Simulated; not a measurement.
# Phonon-limited resistivity of Hf2Re in the C11b ordering

Aim: how strongly do electrons couple to phonons in Hf2Re in the C11b ordering, and what resistivity does that give?

Method: DFT PBE, scalar-relativistic, plane waves, PAW, in the first sound run; inputs show where later runs differ.

The structure was built from a prototype and need not be the compound's stable phase.

## Step 1: The structure

The structure is tetragonal, space group I4/mmm (No. 139). The conventional cell has a = 3.412 Å, b = 3.412 Å, c = 10.237 Å, α = 90.00°, β = 90.00°, γ = 90.00°. Re has 8 Hf at 2.96 Å nearest. Hf has 4 Hf at 2.96 Å and 4 Re at 2.96 Å nearest. Farther neighbours are not listed.

## Step 2: Rough relaxation

The start is far from rest, so a relaxation with loose thresholds does the first part.

input.yaml reads:

```yaml
crystal:
  lattice:
    - [3.41227, 0.0, 0.0]
    - [0.0, 3.41227, 0.0]
    - [1.70614, 1.70614, 5.11841]
  atoms:
    - { symbol: Re, position: [0.0, 0.0, 0.0] }
    - { symbol: Hf, position: [0.66666667, 0.66666667, 0.66666667] }
    - { symbol: Hf, position: [0.33333333, 0.33333333, 0.33333333] }
kpoints:
  mp_grid: { grid: [6, 6, 6] }
hamiltonian:
  xc: pbe
scf:
  occupations: { method: gaussian, width: 0.1 }
output:
  forces: true
  stress: true
  eigenvalues: true
relax:
  adjacent_minimum: "off"
  f_tol: 0.05
  max_steps: 80
  cell: { stress_tol: 0.5 }
```

Started as:

```console
$ dft run input.yaml --threads 4 --pin off --max-ram 8192MiB --backend cpu --events-out ev --progress --plain --runs-dir out
```

Numbers of over 12 decimals in the logs are rounded to 6 here.

Log:

```text
The last accepted step is kept in <dir> (removed where the run ends without a failure and the disk answers)
Engine: dft, aarch64-unknown-linux-gnu
Pseudopotentials: kind: paw
Pseudopotential: Re, paw, valence charge 15, recommended cutoff 420 eV (normal), Re.paw
Pseudopotential: Hf, paw, valence charge 26, recommended cutoff 420 eV (normal), Hf.paw
Functional definition: PBE
  parameter kappa = 0.804
  parameter beta = 0.066725
  exchange = pbe_x(kappa = kappa, mu = beta*pi^2/3)
  correlation = pbe_c(beta = beta)
Crystal: 3 atoms, lattice volume = 59.597 Å³
Basis set: ecut = 420 eV, 1185 PW (Γ), exchange–correlation on 48×48×80 points (8 copies of the dense FFT grid, shifted against one another)
Bands: 41, of which v1, the nominal top of the filled ones, is band 34 counted from 1 (33 counted from 0)
Symmetry: 16 space group operations
Space group: I4/mmm (ITA 139), of the structure as read, at distance tolerance 3.9e-5 Å
k-points: 30 of 216
Non-local potential: Re, projectors of the file, l = 0: 3, l = 1: 2, l = 2: 2, l = 3: 1
Non-local potential: Hf, projectors of the file, l = 0: 3, l = 1: 2, l = 2: 2, l = 3: 3
PAW form: soft (Blöchl's): semilocal exchange-correlation on the pseudo side does not see the compensation charge
PAW one-centre angular grid: Re, 590 points (default); XC on 64 Gauss nodes
PAW one-centre angular grid: Hf, 590 points (default); XC on 64 Gauss nodes
Initial density: superposition of atomic densities (neutral atoms: chi_scale 0, normalization atom), corrected by the library's trained network
Initial wavefunctions: pseudopotential atomic-orbital guess
Functional: x = pbe(κ = 0.804, μ = 0.219515), c = pbe(β = 0.066725)
SCF iter   1: F=—  HF=-42310.684881 eV  |F-HF|=—  |Δ(HF+E_count)|=         —  Δρ=8.36e-3  dr2=5.45e-2  ethr=1.77e-3  ⟨swp⟩=4.9  Hψ=3776  notcnv=0
preconditioner: auto → Kerker (q_TF=auto, 2.782 Å⁻¹)  [metal: Δε(μ)=0.042 eV  Ē_g=15.773 eV  σ=0.100 eV  W_gap=0.22  n_scr=24 (ndim 8)  ℏωp=35.7 eV  f_vac=0.000  D(μ)=4.53/eV (n_scr^D=54)]
SCF iter   2: F=—  HF=-42310.680608 eV  |F-HF|=—  |Δ(HF+E_count)|=   4.27e-3  Δρ=4.61e-3  dr2=1.64e-2  ethr=8.13e-5  ⟨swp⟩=1.2  Hψ=1477  notcnv=0
SCF iter   3: F=—  HF=-42310.678506 eV  |F-HF|=—  |Δ(HF+E_count)|=   2.10e-3  Δρ=6.12e-4  dr2=1.89e-4  ethr=2.45e-5  ⟨swp⟩=1.9  Hψ=1247  notcnv=0
SCF iter   4: F=—  HF=-42310.678510 eV  |F-HF|=—  |Δ(HF+E_count)|=   4.03e-6  Δρ=1.52e-4  dr2=1.38e-5  ethr=2.83e-7  ⟨swp⟩=2.1  Hψ=1839  notcnv=0
SCF iter   5: F=—  HF=-42310.678473 eV  |F-HF|=—  |Δ(HF+E_count)|=   3.68e-5  Δρ=7.86e-5  dr2=3.07e-6  ethr=2.06e-8  ⟨swp⟩=2.3  Hψ=2230  notcnv=0
SCF iter   6: F=—  HF=-42310.678471 eV  |F-HF|=—  |Δ(HF+E_count)|=   2.49e-6  Δρ=2.91e-5  dr2=3.21e-7  ethr=4.58e-9  ⟨swp⟩=2.1  Hψ=2052  notcnv=0
SCF iter   7: F=-42310.678471 eV  HF=-42310.678471 eV  |F-HF|=9.12e-9  |Δ(HF+E_count)|=   1.51e-8  Δρ=6.41e-6  dr2=2.67e-8  ethr=1.49e-10  ⟨swp⟩=9.3  Hψ=5636  notcnv=0
SCF 1 converged in 7 iterations: F = -42310.678471 eV  dr2 = 2.67e-8
  greatest PAW one-centre occupation: 1.000 electrons in one spin orbital (limit 2), on the Re atom at site 0 (counted from 0), in its partial waves of l = 0
relax step   1: F+E_penalty+E_count = -42310.67847101 eV  Δ(F+E_penalty+E_count) = +0.000e0 eV  max|allowed force component| = 3.073e0 eV/Å  Δτ_max = 0.0000 Å  P = -7.820 GPa  Ω = 59.597 Å³  (7 SCF iters, dr2 threshold 1.00e-7 eV, accepted)
Crystal: 3 atoms, lattice volume = 57.278 Å³
Basis set: ecut = 420 eV, 1109 PW (Γ), exchange–correlation on 48×48×80 points (8 copies of the dense FFT grid, shifted against one another)
Initial density: handed on by an earlier stage of this run
Initial wavefunctions: those handed on with the density
iter 1 solved again at ethr=2.70e-3 eV; its pass at ethr=3.10e-3 eV (dr2=1.81e0 eV) is discarded
SCF iter   1: F=—  HF=-42311.547795 eV  |F-HF|=—  |Δ(HF+E_count)|=         —  Δρ=2.84e-2  dr2=1.82e0  ethr=2.70e-3  ⟨swp⟩=1.0  Hψ=5795  notcnv=0
preconditioner: auto → Kerker (q_TF=auto, 2.801 Å⁻¹)  [metal: Δε(μ)=0.033 eV  Ē_g=15.872 eV  σ=0.100 eV  W_gap=0.18  n_scr=24 (ndim 8)  ℏωp=36.4 eV  f_vac=0.000  D(μ)=3.98/eV (n_scr^D=32)]
SCF iter   2: F=—  HF=-42311.392649 eV  |F-HF|=—  |Δ(HF+E_count)|=   1.55e-1  Δρ=1.71e-2  dr2=7.21e-1  ethr=2.70e-3  ⟨swp⟩=2.0  Hψ=1420  notcnv=0
SCF iter   3: F=—  HF=-42311.278939 eV  |F-HF|=—  |Δ(HF+E_count)|=   1.14e-1  Δρ=2.57e-3  dr2=1.13e-2  ethr=1.08e-3  ⟨swp⟩=2.3  Hψ=1626  notcnv=0  defer=19
SCF iter   4: F=—  HF=-42311.276971 eV  |F-HF|=—  |Δ(HF+E_count)|=   1.97e-3  Δρ=1.25e-3  dr2=8.33e-4  ethr=1.69e-5  ⟨swp⟩=2.0  Hψ=2079  notcnv=0  defer=20
SCF iter   5: F=—  HF=-42311.275448 eV  |F-HF|=—  |Δ(HF+E_count)|=   1.52e-3  Δρ=4.67e-4  dr2=1.37e-4  ethr=1.24e-6  ⟨swp⟩=2.1  Hψ=2154  notcnv=0  defer=20
SCF iter   6: F=—  HF=-42311.275453 eV  |F-HF|=—  |Δ(HF+E_count)|=   4.91e-6  Δρ=1.47e-4  dr2=1.63e-5  ethr=2.05e-7  ⟨swp⟩=2.0  Hψ=1381  notcnv=0  defer=20
SCF iter   7: F=—  HF=-42311.275450 eV  |F-HF|=—  |Δ(HF+E_count)|=   3.21e-6  Δρ=3.28e-5  dr2=7.05e-7  ethr=2.44e-8  ⟨swp⟩=2.0  Hψ=1387  notcnv=0  defer=20
SCF iter   8: F=-42311.275450 eV  HF=-42311.275450 eV  |F-HF|=3.98e-9  |Δ(HF+E_count)|=   1.27e-7  Δρ=5.91e-6  dr2=1.53e-8  ethr=4.48e-10  ⟨swp⟩=8.3  Hψ=5124  notcnv=0
the search or the solves at the SCF's close seem to have found levels that the self-consistency loop had missed (the run counts 1). By its estimate they hold under 1e-12 electrons; where the run keeps them, the occupations were computed again with them
SCF 2 converged in 8 iterations: F = -42311.275450 eV  dr2 = 1.53e-8
relax step   2: F+E_penalty+E_count = -42311.27544974 eV  Δ(F+E_penalty+E_count) = -5.970e-1 eV  max|allowed force component| = 6.157e-1 eV/Å  Δτ_max = 0.1950 Å  P = +2.654 GPa  Ω = 57.278 Å³  energy of the carried Pulay correction = +9.741e-4 eV  (8 SCF iters, dr2 threshold 3.00e-7 eV, accepted)
Crystal: 3 atoms, lattice volume = 58.237 Å³
Basis set: ecut = 420 eV, 1165 PW (Γ), exchange–correlation on 48×48×80 points (8 copies of the dense FFT grid, shifted against one another)
iter 1 solved again at ethr=1.80e-5 eV; its pass at ethr=3.10e-3 eV (dr2=1.20e-2 eV) is discarded
SCF iter   1: F=—  HF=-42311.328000 eV  |F-HF|=—  |Δ(HF+E_count)|=         —  Δρ=4.48e-3  dr2=1.21e-2  ethr=1.80e-5  ⟨swp⟩=1.6  Hψ=6394  notcnv=0
preconditioner: auto → Kerker (q_TF=auto, 2.793 Å⁻¹)  [metal: Δε(μ)=0.014 eV  Ē_g=15.907 eV  σ=0.100 eV  W_gap=0.08  n_scr=24 (ndim 8)  ℏωp=36.1 eV  f_vac=0.000  D(μ)=3.50/eV (n_scr^D=32)]
SCF iter   2: F=—  HF=-42311.326553 eV  |F-HF|=—  |Δ(HF+E_count)|=   1.45e-3  Δρ=2.66e-3  dr2=4.93e-3  ethr=1.80e-5  ⟨swp⟩=1.0  Hψ=1230  notcnv=0
SCF iter   3: F=—  HF=-42311.325773 eV  |F-HF|=—  |Δ(HF+E_count)|=   7.81e-4  Δρ=3.84e-4  dr2=1.21e-4  ethr=7.36e-6  ⟨swp⟩=2.1  Hψ=1889  notcnv=0
SCF iter   4: F=—  HF=-42311.325754 eV  |F-HF|=—  |Δ(HF+E_count)|=   1.91e-5  Δρ=2.15e-4  dr2=2.30e-5  ethr=1.80e-7  ⟨swp⟩=2.0  Hψ=2207  notcnv=0
SCF iter   5: F=—  HF=-42311.325731 eV  |F-HF|=—  |Δ(HF+E_count)|=   2.29e-5  Δρ=7.87e-5  dr2=3.84e-6  ethr=3.43e-8  ⟨swp⟩=2.0  Hψ=2155  notcnv=0
SCF iter   6: F=—  HF=-42311.325728 eV  |F-HF|=—  |Δ(HF+E_count)|=   3.14e-6  Δρ=1.96e-5  dr2=2.41e-7  ethr=4.48e-10  ⟨swp⟩=4.6  Hψ=6076  notcnv=0
SCF iter   7: F=-42311.325727 eV  HF=-42311.325727 eV  |F-HF|=1.79e-9  |Δ(HF+E_count)|=   2.21e-7  Δρ=2.84e-6  dr2=4.19e-9  ethr=3.59e-10  ⟨swp⟩=5.1  Hψ=4820  notcnv=0
SCF 3 converged in 7 iterations: F = -42311.325727 eV  dr2 = 4.19e-9
relax step   3: F+E_penalty+E_count = -42311.32572745 eV  Δ(F+E_penalty+E_count) = -5.028e-2 eV  max|allowed force component| = 1.389e-1 eV/Å  Δτ_max = 0.0139 Å  P = -0.767 GPa  Ω = 58.237 Å³  energy of the carried Pulay correction = +5.667e-4 eV  (7 SCF iters, dr2 threshold 3.00e-7 eV, accepted)
[...]
relax step   4: F+E_penalty+E_count = -42311.32707031 eV  Δ(F+E_penalty+E_count) = -1.343e-3 eV  max|allowed force component| = 7.153e-3 eV/Å  Δτ_max = 0.0054 Å  P = -0.045 GPa  Ω = 58.056 Å³  energy of the carried Pulay correction = +6.429e-4 eV  (6 SCF iters, dr2 threshold 3.00e-7 eV, accepted)
Initial wavefunctions: pseudopotential atomic-orbital guess (no wavefunctions were taken with the density)
iter 1 solved again at ethr=1.40e-8 eV; its pass at ethr=3.10e-3 eV (dr2=9.41e-6 eV) is discarded
SCF iter   1: F=—  HF=-42311.326346 eV  |F-HF|=—  |Δ(HF+E_count)|=         —  Δρ=8.63e-5  dr2=5.27e-7  ethr=1.40e-8  ⟨swp⟩=3.5  Hψ=7722  notcnv=0
preconditioner: auto → Kerker (q_TF=auto, 2.794 Å⁻¹)  [metal: Δε(μ)=0.011 eV  Ē_g=15.911 eV  σ=0.100 eV  W_gap=0.06  n_scr=24 (ndim 8)  ℏωp=36.1 eV  f_vac=0.000  D(μ)=3.44/eV (n_scr^D=32)]
SCF iter   2: F=—  HF=-42311.326356 eV  |F-HF|=—  |Δ(HF+E_count)|=   9.90e-6  Δρ=4.87e-5  dr2=2.94e-7  ethr=7.87e-10  ⟨swp⟩=2.4  Hψ=2344  notcnv=0
SCF iter   3: F=—  HF=-42311.326356 eV  |F-HF|=—  |Δ(HF+E_count)|=   6.57e-8  Δρ=2.70e-5  dr2=7.17e-8  ethr=4.38e-10  ⟨swp⟩=2.3  Hψ=2091  notcnv=0
SCF iter   4: F=—  HF=-42311.326356 eV  |F-HF|=—  |Δ(HF+E_count)|=   4.38e-8  Δρ=1.15e-5  dr2=1.29e-8  ethr=1.07e-10  ⟨swp⟩=2.0  Hψ=2175  notcnv=0
iter 5 did not close the SCF: its close was put off for the readings that it lacked (scf_convergence_deferred on its scf_iter line)
SCF iter   5: F=-42311.326356 eV  HF=-42311.326356 eV  |F-HF|=3.93e-10  |Δ(HF+E_count)|=   9.42e-9  Δρ=2.81e-6  dr2=8.00e-10  ethr=1.92e-11  ⟨swp⟩=2.1  Hψ=2240  notcnv=0
SCF iter   6: F=-42311.326356 eV  HF=-42311.326356 eV  |F-HF|=7.28e-12  |Δ(HF+E_count)|=  6.04e-10  Δρ=3.81e-7  dr2=1.76e-11  ethr=1.19e-12  ⟨swp⟩=2.6  Hψ=4599  notcnv=0
SCF 5 converged in 6 iterations: F = -42311.326356 eV  dr2 = 1.76e-11
relax step   5: F+E_penalty+E_count = -42311.32635598 eV  Δ(F+E_penalty+E_count) = +7.143e-4 eV  max|allowed force component| = 6.765e-3 eV/Å  Δτ_max = 0.0000 Å  P = -0.035 GPa  Ω = 58.056 Å³  stress off target by 6.03e-2 GPa  SCF on the basis re-selected at this cell (its energy is not comparable with the rows above)  (6 SCF iters)
basis re-selected at this cell: Δ(F+E_penalty+E_count) = +7.143e-4 eV, ΔP = +0.010 GPa vs the last step (what re-selecting the basis moved, of the pressure what is left beyond the Pulay correction that the steps carried, after the strain that the cell walked since its last selection, with what the two solves' SCF thresholds leave and, on support functions, any second-order correction that the steps lacked; it is no m [...]
SCF converged after 6 iterations
Free energy (F): -42311.326356 eV
Harris-Foulkes:  -42311.326356 eV  (|F-HF|=7.28e-12)
Internal energy: -42311.309137 eV  (E = F + TS)
E sigma→0 (E₀):  -42311.317746 eV
Entropy (-TS):   -0.017219 eV (-5.740 meV/atom)
Fermi energy:    21.058372 eV
--- Per-component energies (eV) ---
  E_band       = 50.868767
  E_kinetic    = 1389.861262
  E_local      = -10847.816748  (includes V_loc(G=0)·N_el)
  E_nonlocal   = -2436.722897
  E_hartree    = 5041.886108
  E_xc         = -1004.082076
  E_vxc        = -836.538399  (∫ρ·V_xc dr)
  E_paw        = -22516.055187  (= ΣΔE_a)
  E_vpaw       = 2698.313279  (= ΣTr[D̂ρ^β])
  E_aug_tail   = -0.000077  (compensation charges beyond the density's cutoff)
  E_ewald      = -11938.379521
  E_smearing   = -0.017219  (= −TS)
  E_closure    = 0.000000  (closes the sum)
  Σ components = -42311.326356   (vs F -42311.326356, Δ=0.00e0)
--- Forces (eV/Å), atoms counted from 1 ---
  atom   1  Re    -0.00000000     0.00000000     0.00000000
  atom   2  Hf     0.00000000     0.00000000     0.00676519
  atom   3  Hf    -0.00000000    -0.00000000    -0.00676519
  max |Σ_I F_I| component: 8.67e-19 eV/Å
--- Stress (GPa, compression-positive) ---
       -0.060294       0.000000       0.000000
        0.000000      -0.060294       0.000000
        0.000000       0.000000       0.016109
  P = ⅓ Tr σ = -0.0348 GPa (-0.348 kbar)
--- Band table (eV; the first three rows and the last of 30) ---
  k-point 0: bands = [... 30 lower, 19.9147, 20.7877, 20.7877, 20.7916, 23.1800, 23.9709, 23.9709, 24.0194, ... 3 higher]
  k-point 1: bands = [... 30 lower, 20.2489, 20.7683, 20.7683, 20.8228, 23.1122, 23.1122, 23.7196, 24.1646, ... 3 higher]
  k-point 2: bands = [... 30 lower, 20.7300, 20.7300, 20.8887, 21.0685, 22.5733, 22.5733, 23.2634, 24.4981, ... 3 higher]
  k-point 29: bands = [... 30 lower, 19.6672, 19.6904, 20.1092, 21.5564, 22.2448, 23.0086, 23.0703, 25.0455, ... 3 higher]
--- Relaxed structure (4 steps of the walk, 4 accepted, 1 SCFs on fresh bases) ---
  F+E_penalty+E_count = -42311.32635598 eV   max|allowed force component| = 6.765e-3 eV/Å   (the final SCF, on the basis selected at the relaxed cell)
  cell:  # Å, volume = 58.0561 Å³
    - [3.336153, -3.979369597194036e-13, -1.6294868845660417e-6]
    - [-3.9793695972414694e-13, 3.336153, -1.6294868845757542e-6]
    - [1.668079, 1.668079, 5.216222]
  atoms:
    - { symbol: Re, position: [0, 0, 0] }
    - { symbol: Hf, position: [0.648447, 0.648447, 0.703106] }
    - { symbol: Hf, position: [0.351553, 0.351553, 0.296894] }
```

The job ended after 5.7 s (4 threads of Arm Neoverse V2, shared host; peak memory 0.42 GiB).

The steps of the relaxation:

```tsv
step	energy less that of the first step (eV)	largest force component (eV/Å)	pressure (GPa)	volume (Å³)
1	0.0000	3.0731	-7.82	59.60
2	-0.5970	0.6157	2.65	57.28
3	-0.6473	0.1389	-0.77	58.24
4	-0.6486	0.0072	-0.04	58.06
5*	-0.6479	0.0068	-0.03	58.06
```

Relaxation steps marked * repeat the geometry before them on a plane-wave basis chosen anew for their cell, so energy and pressure can jump there.

Forces are held to the 16 operations that the run works with; a distortion that breaks them can't arise in this run.

```tsv
conventional cell, symmetrised	before	after	change
a (Å)	3.412	3.336	-2.2 %
b (Å)	3.412	3.336	-2.2 %
c (Å)	10.237	10.432	+1.9 %
volume (Å³/atom)	19.87	19.35	-2.6 %
```

The atoms that moved most (Å, as changes of fractional coordinates times the final cell):

```tsv
atom	dx	dy	dz	length
Hf2	0.000	0.000	0.190	0.190
Hf3	0.000	0.000	-0.190	0.190
```

Final coordinates:

```xyz
3
Lattice="3.3362 0.0000 0.0000 0.0000 3.3362 0.0000 1.6681 1.6681 5.2162" Properties=species:S:1:pos:R:3 pbc="T T T"
Re    0.0000    0.0000    0.0000
Hf    3.3362    3.3362    3.6676
Hf    1.6681    1.6681    1.5487
```

This step gave:

```yaml
pressure: -0.03483 GPa
volume_per_atom: 19.35 Å³
metallic_on_mesh: yes
gap_on_the_k_mesh: 0 eV
```

The largest force is now 0.0068 eV/Å and the largest stress component 0.060 GPa.

(Continued in part 2 of 6.)

[Logs are printed without paths, hosts, clocks, repeated set-up lines and the standing remarks that a program may print on its own settings, such as how far it seeks lower states.]

[Hosts, paths, dates, database ids (printed as entryN), source tags and the programs' standing remarks are cut or masked in the printed files.]
